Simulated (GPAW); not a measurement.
# As K-edge XANES of zinc-blende (AlAs)₁₋ₓ(InAs)ₓ at x = 1, part 2 of 2

Aim: the As K edge in zinc-blende (AlAs)₁₋ₓ(InAs)ₓ at x = 1, one member of a composition series.

GPAW 26.7.0; X-ray absorption from dipole matrix elements to empty bands, plane-wave PAW PBE.

So far. Step 2 (Ground state of the crystal): The mesh shows no gap, so the system is treated as a metal and the core electron is put at the Fermi level (neutral cell).

**4. Spectrum with XCH, As atom 2**

The holes are 8.6 Å apart. In GPAW the data set carries the hole's charge, so charge=0 means a charged cell and charge=-1 a neutral one. The excited electron is kept in the cell, where it fills the lowest empty states and screens the hole. After the field has converged, empty bands are computed with the density fixed and the dipole matrix elements are summed.

The absorber has 4 In at 2.62 Å (tetrahedral).

The input, xas.py:

```python
import numpy as np
from ase import Atoms
from ase.parallel import parprint, paropen
from gpaw import GPAW, PW, FermiDirac, Mixer, MixerDif, setup_paths
from gpaw.test import gen
setup_paths.insert(0, '.')
gen('As', name='fch1s', xcname='PBE', corehole=(1, 0, 1), write_xml=True)
from gpaw.mpi import world
world.barrier()

atoms = Atoms('InAsInAsInAsInAsInAsInAsInAsInAs',
    cell=[[0, 6.058, 6.058],
     [6.058, 0, 6.058],
     [6.058, 6.058, 0]],
    scaled_positions=[[0, 0, 0],
     [0.125, 0.125, 0.125],
     [0, 0, 0.5],
     [0.125, 0.125, 0.625],
     [0, 0.5, 0],
     [0.125, 0.625, 0.125],
     [0, 0.5, 0.5],
     [0.125, 0.625, 0.625],
     [0.5, 0, 0],
     [0.625, 0.125, 0.125],
     [0.5, 0, 0.5],
     [0.625, 0.125, 0.625],
     [0.5, 0.5, 0],
     [0.625, 0.625, 0.125],
     [0.5, 0.5, 0.5],
     [0.625, 0.625, 0.625]],
    pbc=True)
atoms.calc = calc = GPAW(legacy_gpaw=True, mode=PW(400, force_complex_dtype=True), xc='PBE', setups={1: 'fch1s'},
    kpts={'size': (3, 3, 3), 'gamma': True}, occupations=FermiDirac(0.1),
    charge=-1, mixer=Mixer(0.1, 5, 50), maxiter=150,
    convergence={'density': 0.0001, 'eigenstates': 1e-6}, txt='scf.txt')
energy = atoms.get_potential_energy() + calc.get_reference_energy()
ef = calc.get_fermi_level()
out = dict(energy=energy, fermi=ef, forces=atoms.get_forces().tolist())
parprint(f'all-electron energy {energy:.4f} eV, Fermi level {ef:.4f} eV')
ev = np.array([[calc.get_eigenvalues(k, s) for k in range(len(calc.get_ibz_k_points()))] for s in range(calc.get_number_of_spins())])
out['homo'], out['lumo'], out['counts'] = ev[ev < ef].max(), ev[ev > ef].min(), sorted(set((ev < ef).sum((0, 2)).tolist()))
out['filled'] = (ev[:, 0] < ef).sum(1).tolist()

from ase.units import Ha
from gpaw.xas import dipole_matrix_elements
nb = int(calc.get_number_of_electrons() / 2) + 227
top, nb = nb, nb + 8 + nb // 12
nscf = calc.fixed_density(kpts={'size': (4, 4, 4), 'gamma': True}, nbands=nb,
    convergence={'bands': top, 'eigenstates': 5e-3}, maxiter=60, txt='nscf.txt')
cell = atoms.cell.array
ops = [cell.T @ U.T @ np.linalg.inv(cell.T) for U in nscf.wfs.kd.symmetry.op_scc]
E = np.arange(-6, 30, 0.1)
fwhm = np.interp(E, [4, 25], [2.14, 3.5])
Y, X, zero, highest = 0, 0, 1e9, 1e9
for spin in range(nscf.get_number_of_spins()):
    wfs = nscf.wfs
    mine = wfs.bd.get_slice()  # this rank's bands
    A = dipole_matrix_elements(wfs.setups[1])
    eps = np.zeros((wfs.kd.nibzkpts, nb))
    d = np.zeros((3, A.shape[1], wfs.kd.nibzkpts, nb), complex)
    for kpt in wfs.kpt_u:
        if kpt.s == spin and 1 in kpt.P_ani:
            eps[kpt.k, mine] = kpt.eps_n * Ha
            d[:, :, kpt.k, mine] = (kpt.weight * wfs.nspins / 2) ** 0.5 * np.inner(A, kpt.P_ani[1])
    world.sum(eps)
    world.sum(d)
    T = np.einsum('amkn,bmkn->abkn', d, d.conj()).real
    T = sum(np.einsum('ai,ijkn,bj->abkn', R, T, R) for R in ops) / len(ops)
    empty = eps > ef
    zero, highest = min(zero, eps[empty].min()), min(highest, eps[:, top - 1].min())
    lines = [(eps, T, empty)] if spin == 0 else lines + [(eps, T, empty)]
for eps, T, empty in lines:
    f = np.einsum('aakn->akn', T).reshape(3, -1)
    x = eps.ravel() - zero
    w = np.interp(x, E, fwhm) / 2.35482
    g = np.exp(-0.5 * ((E[:, None] - x) / w) ** 2) / (w * (2 * np.pi) ** 0.5)
    Y = Y + (f * empty.ravel()) @ g.T
    X = X + (f * ~empty.ravel()) @ g.T
out.update(E=E.round(2).tolist(), xas=Y.tolist(), xes=X.tolist(), zero=zero, valid=highest - zero, nk=len(eps), nb=nb)
for i in range(0, len(E), 10):
    parprint(f'{E[i]:7.2f}', *(f'{v:10.3e}' for v in Y[:, i]))
import json
with paropen('out.json', 'w') as f:
    json.dump(out, f)
```

Command:

```
$ OMP_NUM_THREADS=1 mpirun -n 4 gpaw python xas.py
```

Numbers of over 12 decimals in the logs are rounded to 6 here.

Log:

```text
Input parameters:
  charge: -1
  convergence: {density: 0.0001,
                eigenstates: 1e-06}
  kpts: {gamma: True,
         size: (3, 3, 3)}
  maxiter: 150
  mixer: {backend: pulay,
          beta: 0.1,
          method: separate,
          nmaxold: 5,
          weight: 50}
  mode: {ecut: 400.0,
         force_complex_dtype: True,
         name: pw}
  occupations: {fixmagmom: False,
                name: fermi-dirac,
                width: 0.1}
  setups: {1: fch1s}
  xc: PBE

Initialize ...

[... PAW data sets ...]

Reference energy: -1759915.541800  # eV

Spin-paired calculation

[... convergence settings ...]
Symmetries present (total): 6
  [... symmetry matrices ...]

27 k-points: 3 x 3 x 3 Monkhorst-Pack grid
6 k-points in the irreducible part of the Brillouin zone
       k-points in crystal coordinates                weights
   0:     0.00000000    0.00000000    0.00000000          1/27
   1:     0.33333333    0.00000000   -0.33333333          6/27
   2:     0.33333333    0.00000000    0.00000000          6/27
   3:     0.33333333    0.33333333   -0.33333333          6/27
   4:     0.33333333    0.33333333    0.00000000          6/27
   5:     0.33333333    0.33333333    0.33333333          2/27

Wave functions: Plane wave expansion
  Cutoff energy: 400.000 eV
  Number of coefficients (min, max): 7991, 8100
  Pulay-stress correction: 0.000000 eV/Ang^3 (de/decut=0.000000)
  Using FFTW library
  Wavefunction extrapolation:
    Improved wavefunction reuse through dual PAW basis

Occupation numbers: Fermi-Dirac:
  width: 0.1000  # eV

Eigensolver
   Davidson(niter=2)

Densities:
  Coarse grid: 40*40*40 grid
  Fine grid: 80*80*80 grid
  Total Charge: 0.000000

Density mixing:
  Method: separate
  Backend: pulay
  Linear mixing parameter: 0.1
  old densities: 5
  Width of damping distribution: 1.1
  Damping of long wavelength oscillations: 50

[... Hamiltonian set-up ...]
Number of atoms: 16
Number of atomic orbitals: 104
Number of bands in calculation: 91
Number of valence electrons: 145
Bands to converge: occupied

... initialized

Initializing position-dependent things.

Density initialized from atomic densities
Creating initial wave functions:
  91 bands from LCAO basis set

                              As
                     As
                         In
                       As
                In
             As             As
                  In
                   As
         In             In
                     As
              In
            As
                In
       In

Atomic positions and initial magnetic moments

Positions:
   0 In     0.000000    0.000000    0.000000    ( 0.0000,  0.0000,  0.0000)
   1 As     1.514500    1.514500    1.514500    ( 0.0000,  0.0000,  0.0000)
   2 In     3.029000    3.029000    0.000000    ( 0.0000,  0.0000,  0.0000)
   3 As     4.543500    4.543500    1.514500    ( 0.0000,  0.0000,  0.0000)
   4 In     3.029000    0.000000    3.029000    ( 0.0000,  0.0000,  0.0000)
   5 As     4.543500    1.514500    4.543500    ( 0.0000,  0.0000,  0.0000)
   6 In     6.058000    3.029000    3.029000    ( 0.0000,  0.0000,  0.0000)
[...]
13 As     4.543500    4.543500    7.572500    ( 0.0000,  0.0000,  0.0000)
  14 In     6.058000    6.058000    6.058000    ( 0.0000,  0.0000,  0.0000)
  15 As     7.572500    7.572500    7.572500    ( 0.0000,  0.0000,  0.0000)

Unit cell:
           periodic     x           y           z      points  spacing
  1. axis:    yes    0.000000    6.058000    6.058000    40     0.1749
  2. axis:    yes    6.058000    0.000000    6.058000    40     0.1749
  3. axis:    yes    6.058000    6.058000    0.000000    40     0.1749

  Lengths:   8.567306   8.567306   8.567306
  Angles:   60.000000  60.000000  60.000000

Effective grid spacing dv^(1/3) = 0.1908

iter:   1   -76.492608
iter:   2   -74.272725   -1.87  -1.16
iter:   3   -71.800829   -1.39  -1.22
iter:   4   -72.027578   -2.26  -1.47
iter:   5   -71.752406   -2.38  -1.56
iter:   6   -71.697998   -2.79  -2.03
iter:   7   -71.692383c  -3.74  -2.35
iter:   8   -71.691851c  -4.52  -2.96
iter:   9   -71.691631c  -4.72  -2.91
iter:  10   -71.691620c  -5.69  -3.34
iter:  11   -71.691638c  -6.20c -3.46
iter:  12   -71.691659c  -6.56c -3.62
iter:  13   -71.691653c  -6.71c -3.71
iter:  14   -71.691641c  -7.24c -3.81
iter:  15   -71.691651c  -6.95c -4.04c

Converged after 15 iterations.

Dipole moment: (-25.461748, -25.461748, -25.461748) |e|*Ang

Energy contributions relative to reference atoms: (reference = -1759915.541800)

Kinetic:       +246.428183
Potential:     -230.790666
External:        +0.000000
XC:             -89.790251
Entropy (-ST):   -0.061363
Local:           +2.491764
SIC:             +0.000000
--------------------------
Free energy:    -71.722332
Extrapolated:   -71.691651

Showing only first 2 kpts
 Kpt  Band  Eigenvalues  Occupancy
  0    70      4.73845    1.99997
  0    71      4.73845    1.99997
  0    72      4.73845    1.99997
  0    73      5.48991    1.94069

  1    70      3.53083    2.00000
  1    71      4.29326    2.00000
  1    72      6.47801    0.00334
[...]
Fermi level: 5.83871

No gap
No difference between direct/indirect transitions

Forces in eV/Ang:
  0 In   -0.45162   -0.45162   -0.45162
  1 As   -0.00000   -0.00000   -0.00000
  2 In    0.45163    0.45163   -0.45163
  3 As    0.00000    0.00000    0.11440
  4 In    0.45163   -0.45163    0.45163
  5 As    0.00000    0.11440    0.00000
  6 In    0.04502   -0.04501   -0.04501
[...]
13 As    0.00000    0.00000   -0.11439
 14 In    0.04502    0.04502    0.04502
 15 As    0.00000    0.00000    0.00000
Scalar-relativistic atomic PBE calculation for As (Arsenic, Z=33)
Core hole in 1s state (1s occupation: 1.0)
600 radial gridpoints.
|------------------------------------------------|
|------------------------------------------------|
[... the atom generator's iteration count ...]

Energy contributions:
-------------------------
Kinetic:    +1851.248669
XC:           -73.531634
Potential:  -3600.166259
-------------------------
Total:      -1822.449223

state      eigenvalue         ekin         rmax
-----------------------------------------------
1s^1.0 :  -445.263957   560.000236        0.030
2s^2.0 :   -58.288052   111.893877        0.167
2p^6.0 :   -52.217924   110.227557        0.132
3s^2.0 :    -8.061247    26.339154        0.508
3p^6.0 :    -5.996830    24.149555        0.501
3d^10.0:    -2.360744    19.310469        0.452
4s^2.0 :    -0.971867     3.776914        1.511
4p^3.0 :    -0.567835     2.620394        1.753
-----------------------------------------------
(units: Bohr and Hartree)

Generating PAW setup
Kinetic energy of the core from tauc = 1855.494658136941
Cutoffs:
rc(s)=2.000
rc(p)=2.000
rc(d)=2.000
rc(vbar)=1.800
rc(comp)=2.000
rc(nct)=2.000

Kinetic energy of the core states: 1835.833659
Charge: 1.0
Core electrons: 27.0
Valence electrons: 5.0
Pseudo-core charge: 0.751850
Shape function alpha=2.500
Pseudo-electron charge 6.366203
state    eigenvalue         norm
--------------------------------
4s(2) :    -0.971867     1.258173
*s    :     0.028133
4p(3) :    -0.567835     1.032669
*p    :     0.432165
*d    :     0.000000
--------------------------------

Diagonalizing with gridspacing h=0.050

state   all-electron     PAW
-------------------------------
4s:      -0.971867    -0.972276
4p:      -0.567835    -0.568225
*d:                   -0.128592
*f:                   -0.019690
-------------------------------
all-electron energy -1759987.2335 eV, Fermi level 5.8387 eV
[...]
27.00  1.057e-07  1.057e-07  1.057e-07
  28.00  1.174e-07  1.174e-07  1.174e-07
  29.00  1.186e-07  1.186e-07  1.186e-07
```

Wall time 4.9 min (4 MPI ranks of Arm Neoverse V2, shared host); peak memory 0.64 GiB.

The As K spectrum, As atom 2, excited-electron core hole (neutral cell) (energy from the lowest empty level; intensity scaled to a mean of 1 over the first 20 eV):

```tsv
E (eV)	intensity
-2.0	0.02
-1.4	0.09
-0.8	0.28
-0.2	0.61
0.4	1.00
1.0	1.27
1.6	1.37
2.2	1.43
2.8	1.50
3.4	1.52
4.0	1.45
4.6	1.39
5.2	1.37
5.8	1.34
6.4	1.26
7.0	1.15
7.6	0.99
8.2	0.80
8.8	0.66
9.4	0.62
10.0	0.66
10.6	0.74
11.2	0.82
11.8	0.87
12.4	0.89
13.0	0.88
13.6	0.86
14.2	0.84
14.8	0.83
15.4	0.80
16.0	0.77
16.6	0.73
17.2	0.73
17.8	0.77
18.4	0.84
19.0	0.91
19.6	0.95
20.2	0.98
20.8	1.00
21.4	1.01
22.0	1.00
22.6	0.97
23.2	0.90
23.8	0.84
24.4	0.78
25.0	0.77
25.6	0.80
26.2	0.87
26.8	0.97
27.4	1.05
28.0	1.11
```

Main maxima below 27 eV (height): 3.2 eV (1.52), 12.4 eV (0.89) and 21.6 eV (1.01). A K edge sees empty p states on the absorber.

The energy difference (zero at 11902 eV) isn't read as a photon energy: for so heavy an absorber the terms left out (the hole's spin, the functional's error) amount to tens of eV or more.

**5. What came out**

| Quantity | Value |
| --- | --- |
| absorber and edge | As K, atom 2 of the ground-state input (counted from 1) |
| surroundings | 4 In at 2.62 Å (tetrahedral) |
| highest intensity below 24 eV | 3.2 eV above the zero, height 1.52 |

The As K edge of atom 2, with 4 In at 2.62 Å (tetrahedral), has its highest intensity of the first 24 eV at 3.2 eV above the zero, 1.5 times the mean level of the first 20 eV (Gaussian full width 2.14 eV up to 4 eV, rising linearly to 3.5 eV at 25 eV). The script folds with a Gaussian, whereas the core hole's own line is a Lorentzian, so the onset is too steep and the first peak too high. The unit cell's mesh shows no gap over 0.35 eV. That is right for a metallic compound; for a small-gap or correlated insulator it would be the fault of the functional or of the assumed magnetic order, and the hole would be screened too well.

[Banner, clock and machine lines of the logs are left out without a mark of their own.]

[Logs are printed without paths, hosts, clocks, repeated set-up lines and the standing remarks that a program may print on its own settings, such as how far it seeks lower states.]

[Hosts, paths, dates, database ids (printed as entryN), source tags and the programs' standing remarks are cut or masked in the printed files.]

[Lists of maxima count a maximum above −3 eV only where it reaches 4 % of the highest in the window and stands out from its surroundings by 2 % of it (1.5 % where it reaches 55 %); shoulders and weaker maxima are passed over, and of the rest the first, up to two pre-edge ones and the few strongest are named.]
